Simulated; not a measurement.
# Phonon-limited resistivity of ScAl3 (Pm-3m)

How good a conductor is ScAl3 (Pm-3m) when only phonons scatter, and how much computing does the answer need?

Main program and level: unnamed code; DFT PBE, scalar-relativistic, plane waves, PAW; PAW set soft_1.

## (1) The structure

Symmetry: Pm-3m, No. 221, cubic system. Conventional cell: a = 4.088 Å, b = 4.088 Å, c = 4.088 Å, α = 90.00°, β = 90.00°, γ = 90.00°. Sc has 12 Al at 2.89 Å nearest. Nearest to Al lie 4 Sc at 2.89 Å and 8 Al at 2.89 Å. Farther neighbours are not listed.

Structure file:

```cif
data_structure
_symmetry_space_group_name_H-M 'Pm-3m'
_symmetry_Int_Tables_number 221
_cell_length_a 4.0878
_cell_length_b 4.0878
_cell_length_c 4.0878
_cell_angle_alpha 90.000
_cell_angle_beta 90.000
_cell_angle_gamma 90.000
_cell_volume 68.31
loop_
_atom_site_label
_atom_site_type_symbol
_atom_site_symmetry_multiplicity
_atom_site_Wyckoff_symbol
_atom_site_fract_x
_atom_site_fract_y
_atom_site_fract_z
_atom_site_occupancy
Sc1 Sc 1 a 0.00000 0.00000 0.00000 1
Al1 Al 3 c 0.50000 0.00000 0.50000 1
```

## (2) Relaxation

Lattice constant and positions set the bands and the force constants, so the cell is relaxed first.

Input file input.yaml:

```yaml
crystal:
  lattice:
    - [4.08780657, 0.0, 0.0]
    - [0.0, 4.08780657, 0.0]
    - [0.0, 0.0, 4.08780657]
  atoms:
    - { symbol: Sc, position: [0.0, 0.0, 0.0] }
    - { symbol: Al, position: [0.5, 0.0, 0.5] }
    - { symbol: Al, position: [0.0, 0.5, 0.5] }
    - { symbol: Al, position: [0.5, 0.5, 0.0] }
kpoints:
  mp_grid: { grid: [8, 8, 8] }
hamiltonian:
  xc: pbe
  pseudopotentials: { kind: paw, paw: { folder: soft_1 } }
scf:
  occupations: { method: gaussian, width: 0.1 }
output:
  forces: true
  stress: true
  eigenvalues: true
relax:
  adjacent_minimum: "off"
  f_tol: 0.005
  max_steps: 80
  cell: { stress_tol: 0.05 }
```

The run is started by

```sh
> dft run input.yaml --threads 16 --pin off --max-ram 92160MiB --backend cuda --events-out ev --progress --plain --runs-dir out --max-vram 78GiB
```

Numbers of over 12 decimals in the logs are rounded to 6 here.

The program printed:

```text
Engine: dft, aarch64-unknown-linux-gnu
Pseudopotentials: kind: paw
Pseudopotential: Sc, paw, valence charge 11, recommended cutoff 420 eV (normal), soft_1/Sc.paw
Pseudopotential: Al, paw, valence charge 3, recommended cutoff 420 eV (normal), soft_1/Al.paw
Functional definition: PBE
  parameter kappa = 0.804
  parameter beta = 0.066725
  exchange = pbe_x(kappa = kappa, mu = beta*pi^2/3)
  correlation = pbe_c(beta = beta)
[...]
Crystal: 4 atoms, lattice volume = 68.308 Å³
Basis set: ecut = 420 eV, 1357 PW (Γ), exchange–correlation on 60×60×60 points (8 copies of the dense FFT grid, shifted against one another)
Bands: 14, of which v1, the nominal top of the filled ones, is band 10 counted from 1 (9 counted from 0)
Symmetry: 48 space group operations
Space group: Pm-3m (ITA 221), of the structure as read, at distance tolerance 4.1e-5 Å
k-points: 35 of 512
Non-local potential: Sc, projectors of the file, l = 0: 3, l = 1: 2, l = 2: 3, l = 3: 1
Non-local potential: Al, projectors of the file, l = 0: 2, l = 1: 2, l = 2: 1
PAW form: soft (Blöchl's): semilocal exchange-correlation on the pseudo side does not see the compensation charge
PAW one-centre angular grid: Sc, 590 points (default); XC on 64 Gauss nodes
PAW one-centre angular grid: Al, 110 points (default); XC on 64 Gauss nodes
Initial density: superposition of atomic densities (chi_scale 0.1, normalization cell, long waves kept (reshape's long-wave potential 0.00 eV rms))
Initial wavefunctions: pseudopotential atomic-orbital guess
[...]
Functional: x = pbe(κ = 0.804, μ = 0.219515), c = pbe(β = 0.066725)
SCF iter   1: F=—  HF=-3750.435658 eV  |F-HF|=—  |Δ(HF+E_count)|=         —  Δρ=2.61e-2  dr2=9.11e-1  ethr=3.10e-3  ⟨swp⟩=5.2  Hψ=2642  notcnv=0
preconditioner: auto → Resta (q_TF=auto, 2.223 Å⁻¹)  ε∞=9.2  [insulator: Δε(μ)=0.169 eV  Ē_g=5.429 eV  σ=0.100 eV  W_gap=0.75  n_scr=18 (ndim 8)  ℏωp=15.6 eV  f_vac=0.000  D(μ)=0.82/eV (n_scr^D=0)  ε∞_Penn≈9.2]
SCF iter   2: F=—  HF=-3750.243654 eV  |F-HF|=—  |Δ(HF+E_count)|=   1.92e-1  Δρ=1.61e-2  dr2=2.30e-1  ethr=3.10e-3  ⟨swp⟩=2.0  Hψ=902  notcnv=0
preconditioner: auto → Kerker (q_TF=auto, 2.223 Å⁻¹)  [metal: Δε(μ)=0.089 eV  Ē_g=5.584 eV  σ=0.100 eV  W_gap=0.47  n_scr=18 (ndim 8)  ℏωp=15.6 eV  f_vac=0.000  D(μ)=1.31/eV (n_scr^D=6)]
SCF iter   3: F=—  HF=-3750.148550 eV  |F-HF|=—  |Δ(HF+E_count)|=   9.51e-2  Δρ=6.08e-3  dr2=3.75e-2  ethr=1.15e-3  ⟨swp⟩=3.0  Hψ=935  notcnv=0
[...]
SCF iter   7: F=-3750.136262 eV  HF=-3750.136262 eV  |F-HF|=5.46e-10  |Δ(HF+E_count)|=   5.16e-8  Δρ=2.13e-6  dr2=1.59e-9  ethr=5.00e-10  ⟨swp⟩=5.0  Hψ=2267  notcnv=0
SCF 1 converged in 7 iterations: F = -3750.136262 eV  dr2 = 1.59e-9
  greatest PAW one-centre occupation: 0.998 electrons in one spin orbital (limit 2), on the Sc atom at site 0 (counted from 0), in its partial waves of l = 0
relax step   1: F+E_penalty+E_count = -3750.13626176 eV  Δ(F+E_penalty+E_count) = +0.000e0 eV  max|allowed force component| = 1.104e-24 eV/Å  Δτ_max = 0.0000 Å  P = +1.185 GPa  Ω = 68.308 Å³  (7 SCF iters, dr2 threshold 1.00e-7 eV, accepted)
[...]
Crystal: 4 atoms, lattice volume = 69.865 Å³
[...]
iter 1 solved again at ethr=9.03e-6 eV; its pass at ethr=3.10e-3 eV (dr2=1.81e-3 eV) is discarded
[...]
SCF iter   5: F=-3750.137797 eV  HF=-3750.137797 eV  |F-HF|=3.53e-10  |Δ(HF+E_count)|=   3.71e-7  Δρ=5.27e-6  dr2=1.19e-8  ethr=2.00e-9  ⟨swp⟩=5.1  Hψ=2601  notcnv=0
SCF 2 converged in 5 iterations: F = -3750.137797 eV  dr2 = 1.19e-8
relax step   2: F+E_penalty+E_count = -3750.13779713 eV  Δ(F+E_penalty+E_count) = -1.535e-3 eV  max|allowed force component| = 4.297e-25 eV/Å  Δτ_max = 0.0000 Å  P = -0.773 GPa  Ω = 69.865 Å³  energy of the carried Pulay correction = -2.827e-4 eV  (5 SCF iters, dr2 threshold 4.00e-7 eV, accepted)
[...]
Crystal: 4 atoms, lattice volume = 69.242 Å³
[...]
iter 1 solved again at ethr=1.32e-6 eV; its pass at ethr=3.10e-3 eV (dr2=2.63e-4 eV) is discarded
[...]
SCF iter   4: F=-3750.139457 eV  HF=-3750.139457 eV  |F-HF|=1.06e-7  |Δ(HF+E_count)|=   3.25e-6  Δρ=1.63e-5  dr2=1.89e-7  ethr=2.00e-9  ⟨swp⟩=2.8  Hψ=1895  notcnv=0
SCF 3 converged in 4 iterations: F = -3750.139457 eV  dr2 = 1.89e-7
relax step   3: F+E_penalty+E_count = -3750.13945683 eV  Δ(F+E_penalty+E_count) = -1.660e-3 eV  max|allowed force component| = 1.255e-25 eV/Å  Δτ_max = 0.0000 Å  P = -0.016 GPa  Ω = 69.242 Å³  energy of the carried Pulay correction = -1.704e-4 eV  (4 SCF iters, dr2 threshold 4.00e-7 eV, accepted)
[...]
iter 1 solved again at ethr=1.15e-8 eV; its pass at ethr=3.10e-3 eV (dr2=2.29e-6 eV) is discarded
SCF iter   1: F=—  HF=-3750.139700 eV  |F-HF|=—  |Δ(HF+E_count)|=         —  Δρ=2.14e-5  dr2=1.87e-7  ethr=1.15e-8  ⟨swp⟩=3.2  Hψ=4122  notcnv=0
[...]
SCF iter   2: F=—  HF=-3750.139637 eV  |F-HF|=—  |Δ(HF+E_count)|=   6.25e-5  Δρ=1.23e-5  dr2=6.74e-8  ethr=9.36e-10  ⟨swp⟩=2.0  Hψ=704  notcnv=0
SCF iter   3: F=—  HF=-3750.139637 eV  |F-HF|=—  |Δ(HF+E_count)|=   6.61e-8  Δρ=3.13e-6  dr2=7.62e-9  ethr=3.37e-10  ⟨swp⟩=2.0  Hψ=704  notcnv=0
SCF iter   4: F=—  HF=-3750.139637 eV  |F-HF|=—  |Δ(HF+E_count)|=   1.74e-9  Δρ=7.44e-7  dr2=1.77e-10  ethr=3.81e-11  ⟨swp⟩=2.9  Hψ=847  notcnv=0
SCF iter   5: F=-3750.139637 eV  HF=-3750.139637 eV  |F-HF|=2.73e-12  |Δ(HF+E_count)|=  4.20e-10  Δρ=1.14e-7  dr2=6.95e-12  ethr=1.00e-12  ⟨swp⟩=4.1  Hψ=1855  notcnv=0
SCF 4 converged in 5 iterations: F = -3750.139637 eV  dr2 = 6.95e-12
relax step   4: F+E_penalty+E_count = -3750.13963708 eV  Δ(F+E_penalty+E_count) = -1.803e-4 eV  max|allowed force component| = 2.062e-28 eV/Å  Δτ_max = 0.0000 Å  P = -0.013 GPa  Ω = 69.242 Å³  stress off target by 1.32e-2 GPa  SCF on the basis re-selected at this cell (its energy is not comparable with the rows above)  (5 SCF iters)
basis re-selected at this cell: Δ(F+E_penalty+E_count) = -1.803e-4 eV, ΔP = +0.003 GPa vs the last step (what re-selecting the basis moved, of the pressure what is left beyond the Pulay correction that the steps carried, after the strain that the cell walked since its last selection, with what the two solves' SCF thresholds leave and, on support functions, any second-order correction that the steps lacked; it is no m [...]
SCF converged after 5 iterations
Free energy (F): -3750.139637 eV
Harris-Foulkes:  -3750.139637 eV  (|F-HF|=2.73e-12)
Internal energy: -3750.131385 eV  (E = F + TS)
E sigma→0 (E₀):  -3750.135511 eV
Entropy (-TS):   -0.008252 eV (-2.063 meV/atom)
Fermi energy:    9.075791 eV
--- Per-component energies (eV) ---
  E_band       = -129.040488
  E_kinetic    = 278.171456
  E_local      = -1014.453785  (includes V_loc(G=0)·N_el)
  E_nonlocal   = 172.751265
  E_hartree    = 406.570110
  E_xc         = -200.003813
  E_vxc        = -194.521863  (∫ρ·V_xc dr)
  E_paw        = -2399.524525  (= ΣΔE_a)
  E_vpaw       = -184.127907  (= ΣTr[D̂ρ^β])
  E_aug_tail   = 0.000032  (compensation charges beyond the density's cutoff)
  E_ewald      = -993.642125
  E_smearing   = -0.008252  (= −TS)
  E_closure    = 0.000000  (closes the sum)
  Σ components = -3750.139637   (vs F -3750.139637, Δ=0.00e0)
--- Forces (eV/Å), atoms counted from 1 ---
  atom   1  Sc    -0.00000000    -0.00000000    -0.00000000
  atom   2  Al     0.00000000    -0.00000000     0.00000000
  atom   3  Al     0.00000000    -0.00000000     0.00000000
  atom   4  Al    -0.00000000     0.00000000     0.00000000
  max |Σ_I F_I| component: 2.59e-28 eV/Å
--- Stress (GPa, compression-positive) ---
       -0.013226      -0.000000      -0.000000
       -0.000000      -0.013226      -0.000000
       -0.000000      -0.000000      -0.013226
  P = ⅓ Tr σ = -0.0132 GPa (-0.132 kbar)
--- Band table (eV; the first three rows and the last of 35) ---
  k-point 0: bands = [... 6 lower, 6.4452, 7.2404, 7.2404, 7.2404, 10.2994, 10.3460, 10.3460, 10.3460]
  k-point 1: bands = [... 6 lower, 6.5581, 7.2601, 7.2601, 7.9355, 10.2625, 10.2625, 10.3898, 10.8645]
  k-point 2: bands = [... 6 lower, 6.8806, 7.3044, 7.3044, 8.7316, 10.1154, 10.1154, 10.5013, 11.4009]
  k-point 34: bands = [... 6 lower, 4.2726, 4.6229, 6.1066, 6.1066, 6.1066, 9.9731, 11.6343, 11.6343]
--- Relaxed structure (3 steps of the walk, 3 accepted, 1 SCFs on fresh bases) ---
  F+E_penalty+E_count = -3750.13963708 eV   max|allowed force component| = 2.062e-28 eV/Å   (the final SCF, on the basis selected at the relaxed cell)
  cell:  # Å, volume = 69.2422 Å³
    - [4.106359, 0, 0]
    - [0, 4.106359, 0]
    - [0, 0, 4.106359]
  atoms:
    - { symbol: Sc, position: [0, 0, 0] }
    - { symbol: Al, position: [0.5, 0, 0.5] }
    - { symbol: Al, position: [0, 0.5, 0.5] }
    - { symbol: Al, position: [0.5, 0.5, 0] }
```

Elapsed: 2.5 s, on 1 × NVIDIA GB200 with 16 threads of Arm Neoverse V2, shared host; peak memory 1.1 GiB.

Step by step:

```
step  energy less that of the first step (eV)  largest force component (eV/Å)  pressure (GPa)  volume (Å³)
   1                                   0.0000                          0.0000            1.19        68.31
   2                                  -0.0015                          0.0000           -0.77        69.87
   3                                  -0.0032                          0.0000           -0.02        69.24
  4*                                  -0.0034                          0.0000           -0.01        69.24
```

Relaxation steps marked * repeat the geometry before them on a plane-wave basis chosen anew for their cell, so energy and pressure can jump there.

The run keeps the 48 symmetry operations that it works with, so distortions that break them were not tested.

| conventional cell, symmetrised | before | after | change |
| --- | --- | --- | --- |
| a (Å) | 4.088 | 4.106 | +0.5 % |
| b (Å) | 4.088 | 4.106 | +0.5 % |
| c (Å) | 4.088 | 4.106 | +0.5 % |
| volume (Å³/atom) | 17.08 | 17.31 | +1.4 % |

This step gave:

- pressure: -0.01323 GPa
- volume per atom: 17.31 Å³/atom
- metallic on mesh: yes
- gap on the k-mesh: 0 eV

The largest force is now zero by symmetry and the largest stress component 0.013 GPa, small enough for phonons.

## (3) Electron–phonon run: q 2×2×2, k 6×6×6, scattering 8×8×8

Phonons, couplings and the Boltzmann equation in one run.

Input file input.yaml:

```yaml
crystal:
  lattice:
    - [4.1063585191, 0.0, 0.0]
    - [0.0, 4.1063585191, 0.0]
    - [0.0, 0.0, 4.1063585191]
  atoms:
    - { symbol: Sc, position: [0.0, 0.0, 0.0] }
    - { symbol: Al, position: [0.5, 0.0, 0.5] }
    - { symbol: Al, position: [0.0, 0.5, 0.5] }
    - { symbol: Al, position: [0.5, 0.5, 0.0] }
kpoints:
  mp_grid: { grid: [6, 6, 6] }
hamiltonian:
  xc: pbe
  pseudopotentials: { kind: paw, paw: { folder: soft_1 } }
scf:
  occupations: { method: methfessel_paxton, width: 0.2 }
output:
  eigenvalues: true
phonons:
  method: dfpt
  qmesh: [2, 2, 2]
  temperatures: { t_max: 1000, t_step: 50 }
  qpath:
    path:
      - [[0.0, 0.0, 0.0], [0.0, 0.5, 0.0], [0.5, 0.5, 0.0], [0.0, 0.0, 0.0], [0.5, 0.5, 0.5], [0.0, 0.5, 0.0]]
      - [[0.5, 0.5, 0.5], [0.5, 0.5, 0.0]]
    npoints: 6
  electrical_resistivity:
    mesh: [8, 8, 8]
    temperatures: [20.0, 50.0, 80.0, 100.0, 150.0, 200.0, 273.0, 300.0, 400.0, 500.0, 600.0, 800.0]
  superconductivity: { mesh: [8, 8, 8] }
```

The program printed:

```text
[...]
Crystal: 4 atoms, lattice volume = 69.242 Å³
Basis set: ecut = 420 eV, 1357 PW (Γ), exchange–correlation on 60×60×60 points (8 copies of the dense FFT grid, shifted against one another)
Bands: 14, of which v1, the nominal top of the filled ones, is band 10 counted from 1 (9 counted from 0)
Symmetry: 48 space group operations
k-points: 20 of 216
[...]
SCF iter   1: F=—  HF=-3750.403248 eV  |F-HF|=—  |Δ(HF+E_count)|=         —  Δρ=2.54e-2  dr2=8.73e-1  ethr=3.10e-3  ⟨swp⟩=5.1  Hψ=1452  notcnv=0
[...]
SCF iter   2: F=—  HF=-3750.240814 eV  |F-HF|=—  |Δ(HF+E_count)|=   1.62e-1  S|Δr|=    0.00e0  Δρ=1.62e-2  dr2=2.67e-1  ethr=3.10e-3  ⟨swp⟩=2.0  Hψ=499  notcnv=0
[...]
SCF iter   3: F=—  HF=-3750.136123 eV  |F-HF|=—  |Δ(HF+E_count)|=   1.05e-1  S|Δr|=    0.00e0  Δρ=6.03e-3  dr2=4.27e-2  ethr=1.33e-3  ⟨swp⟩=5.5  Hψ=2430  notcnv=0
automatic band count: the SCF goes on with 18 bands, as 14 were too few: they end inside the smearing window of the response
SCF iter   4: F=—  HF=-3750.123376 eV  |F-HF|=—  |Δ(HF+E_count)|=   1.27e-2  S|Δr|=    0.00e0  Δρ=8.65e-4  dr2=3.22e-4  ethr=2.14e-4  ⟨swp⟩=1.0  Hψ=520  notcnv=0
[...]
SCF iter   9: F=-3750.123313 eV  HF=-3750.123313 eV  |F-HF|=9.09e-13  |Δ(HF+E_count)|=  9.09e-13  S|Δr|=    0.00e0  Δρ=6.17e-8  dr2=3.26e-12  ethr=1.00e-12  ⟨swp⟩=9.0  Hψ=1924  notcnv=0
SCF 1 converged in 9 iterations: F = -3750.123313 eV  dr2 = 3.26e-12
[...]
SCF iter   1: F=—  HF=-3750.123289 eV  |F-HF|=—  |Δ(HF+E_count)|=         —  Δρ=1.17e-7  dr2=1.14e-11  ethr=8.03e-9  ⟨swp⟩=3.5  Hψ=2354  notcnv=0
eigensolver tolerance schedule: the retry pair's looser diagonalisation over-reported the residual by 141548.85 of it (diagonalisation noise at 0.58 of the residual, at the tolerance the schedule requests for it); recorded, not acted on — ethr = c·dr2/N_el stays at c = 1.0e-1
[...]
SCF iter   2: F=-3750.123313 eV  HF=-3750.123313 eV  |F-HF|=4.55e-13  |Δ(HF+E_count)|=   2.40e-5  S|Δr|=    0.00e0  Δρ=4.04e-8  dr2=2.00e-12  ethr=1.00e-12  ⟨swp⟩=1.6  Hψ=1099  notcnv=0
SCF 2 converged in 2 iterations: F = -3750.123313 eV  dr2 = 2.00e-12
phonons: the bands overlap, so this run is a metal and interpolates without the dipole-dipole term. If the crystal is really an insulator or semiconductor, its LO-TO splitting is missing
[...]
NSCF: frozen V_eff on 20 k-points, pencils in batches of 32, up to order 72
[...]
NSCF: frozen V_eff on 20 k-points
[...]
SCF 3 converged in 9 iterations: F = -3750.123313 eV  dr2 = 6.03e-13
[...]
SCF converged after 9 iterations
[...]
Hall coefficient in a weak field at 50 K (a third of the trace): -2.462e-10 m³/C (how far it moves between the two finest meshes is not known); by each state's relaxation time: -2.862e-10 m³/C; by a constant relaxation time: -2.765e-10 m³/C
  mean free path at 80 K (of a tensor a third of its trace): 300 nm by what each carries, 240 by the Fermi surface alone
[...]
the resistivity times a path that all electrons share, by the Fermi surface of the deck's mesh alone (a third of the trace): 1.426e-15 Ω·m²
  not converged in the mesh (λ; λ_tr; the resistivity at 20 K by 57.95 %; the resistivity at 50 K by 220.38 %; the resistivity at 80 K by 205.05 %; the resistivity at 100 K by 196.76 %; the resistivity at 150 K by 179.86 %; the resistivity at 200 K by 161.07 %; the resistivity at 273 K by 136.74 %; the resistivity at 300 K by 129.60 %; the resistivity at 400 K by 110.26 %; the resistivity at 500 K by 97.72 %; the res [...]
  vibrations of 8 cells: unjudged by the run; compare a larger repeat
  the changes of the potential over all sites missed a rigid shift's by 0.00 % (the site terms' by 0.09 %)
  at the force constants' own smearing the fine mesh and the k-points of their solves give squared frequencies that differ by 17.8 % of the larger at the most, at (0, 0, -0.5)
--- Superconductivity: potentials and phonons of a 2×2×2 supercell ---
           mesh         λ    ħω_log (meV)  μ* declared at (meV)
          8×8×8    0.2175          27.748               30.062
          4×4×4    0.4468          28.186               30.315
  λ by the species' shares of the modes' patterns: Sc 0.0601, Al 0.1574
  with the Fermi level up to 41.6 meV (the hardest mode) off, states and modes as they are: density of states 0.6625 to 1.0106 /eV of one spin and cell, λ 0.2140 to 0.3430
  transition temperature on the deck's mesh (K), isotropic and anisotropic, restricted to the Fermi surface (FSR) and over the full bandwidth (FBW), and the last with the density of states resolved in a narrower window:
        μ*   McMillan   Allen–Dynes      iso. FSR      iso. FBW    aniso. FSR    aniso. FBW  narrow window
      0.08      0.012         0.012    none_found    none_found    none_found    none_found     none_found
      0.10      0.001         0.001    none_found    none_found    none_found    none_found     none_found
      0.12      0.000         0.000    none_found    none_found    none_found    none_found     none_found
      0.13      0.000         0.000    none_found    none_found    none_found    none_found     none_found
      0.14      0.000         0.000    none_found    none_found    none_found    none_found     none_found
      0.16      0.000         0.000    none_found    none_found    none_found    none_found     none_found
      0.20          -             -    none_found    none_found    none_found    none_found     none_found
  none_found: no transition down to 0.1 K
  isotope coefficients −∂ln Tc/∂ln M under μ* = 0.13, the force constants as they are, of the isotropic transitions restricted to the Fermi surface and over the full bandwidth: Sc - and -, Al - and -
  not converged in the mesh (λ, the transition temperature): between neighbouring meshes, the two finest first, λ moves by 105.42 % and the anisotropic transition temperature over the full bandwidth at μ* = 0.13 by (not known); converged means that the two finest part by at most 2.00 % and 5.00 %
  vibrations of 8 cells: unjudged by the run; compare a larger repeat
[...]
```

It took 14 s on 1 × NVIDIA GB200 with 16 threads; peak memory 2.8 GiB.

Numbers from this step:

| Property | Result |
| --- | --- |
| zero point energy | 0.1721 eV/cell |
| share of imaginary modes in the plain interpolation between solved wavevectors | 0 |
| highest frequency, solved or plainly interpolated | 329.8 cm⁻¹ |
| Debye temperature (second moment) | 443 K |
| resistivity at 300 K | 9.002 μΩ cm |
| coupling constant λ | 0.2175 |
| density of states at the Fermi level | 0.6659 states/eV a spin and cell |
| log mean phonon energy ħω_log | 27.75 meV |
| transport coupling constant λ_tr | 0.225, 0.225, 0.225 (xx, yy, zz) |
| Drude plasma energy | 5.402, 5.402, 5.402 eV (xx, yy, zz) |
| resistivity times mean free path | 14.26, 14.26, 14.26 × 10⁻¹⁶ Ω m² (xx, yy, zz) |
| second-moment phonon energy ħω₂ | 30.06 meV |

The Eliashberg function α²F has structure finer than the step of the table below, so its rows give means over 1 meV, whole bins alone (the curve runs from 0.163 to 41.5 meV). Peaks (meV: height): α²F 26.8: 0.150, 29.4: 0.152, 31.4: 0.313, 33.0: 0.257, 36.3: 0.202, 39.2: 0.324; α²F tr 22.6: 0.193, 26.8: 0.155, 29.4: 0.146, 31.4: 0.318, 33.0: 0.305, 36.3: 0.213, 39.2: 0.296.

Eliashberg function α²F against phonon energy; means over each step:

| phonon energy (meV) | α²F | α²F tr |
| --- | --- | --- |
| 3 | 2.5e-5 | 0 |
| 4 | 1.3e-4 | 6.0e-5 |
| 5 | 2.7e-4 | 1.3e-4 |
| 6 | 6.4e-4 | 3.1e-4 |
| 7 | 0.00161 | 8.0e-4 |
| 8 | 0.00283 | 0.00145 |
| 9 | 0.00407 | 0.00225 |
| 10 | 0.00568 | 0.00334 |
| 11 | 0.00776 | 0.00484 |
| 12 | 0.00984 | 0.00669 |
| 13 | 0.0117 | 0.00881 |
| 14 | 0.0137 | 0.0112 |
| 15 | 0.0154 | 0.0133 |
| 16 | 0.0178 | 0.0165 |
| 17 | 0.0213 | 0.0211 |
| 18 | 0.0286 | 0.0306 |
| 19 | 0.0461 | 0.0530 |
| 20 | 0.0554 | 0.0634 |
| 21 | 0.0407 | 0.0410 |
| 22 | 0.0713 | 0.0971 |
| 23 | 0.116 | 0.163 |
| 24 | 0.106 | 0.123 |
| 25 | 0.123 | 0.135 |
| 26 | 0.120 | 0.129 |
| 27 | 0.124 | 0.125 |
| 28 | 0.0621 | 0.0553 |
| 29 | 0.122 | 0.115 |
| 30 | 0.118 | 0.114 |
| 31 | 0.226 | 0.211 |
| 32 | 0.229 | 0.241 |
| 33 | 0.234 | 0.268 |
| 34 | 0.127 | 0.144 |
| 35 | 0.0426 | 0.0506 |
| 36 | 0.172 | 0.182 |
| 37 | 0.169 | 0.168 |
| 38 | 0.208 | 0.204 |
| 39 | 0.299 | 0.278 |
| 40 | 0.183 | 0.156 |

By its own test the run is not converged in the mesh. λ = 0.217 and 9.00 μΩ cm at 300 K. The run's own test puts 130 % between its two finest meshes on the component of the resistivity at 300 K that moves most, so it is not converged. By the run's own test λ moves by 105 % between its two finest scattering meshes.

(Continued in part 2 of 2.)

[Logs are printed without paths, hosts, clocks, repeated set-up lines and the standing remarks that a program may print on its own settings, such as how far it seeks lower states.]

[Hosts, paths, dates, database ids (printed as entryN), source tags and the programs' standing remarks are cut or masked in the printed files.]
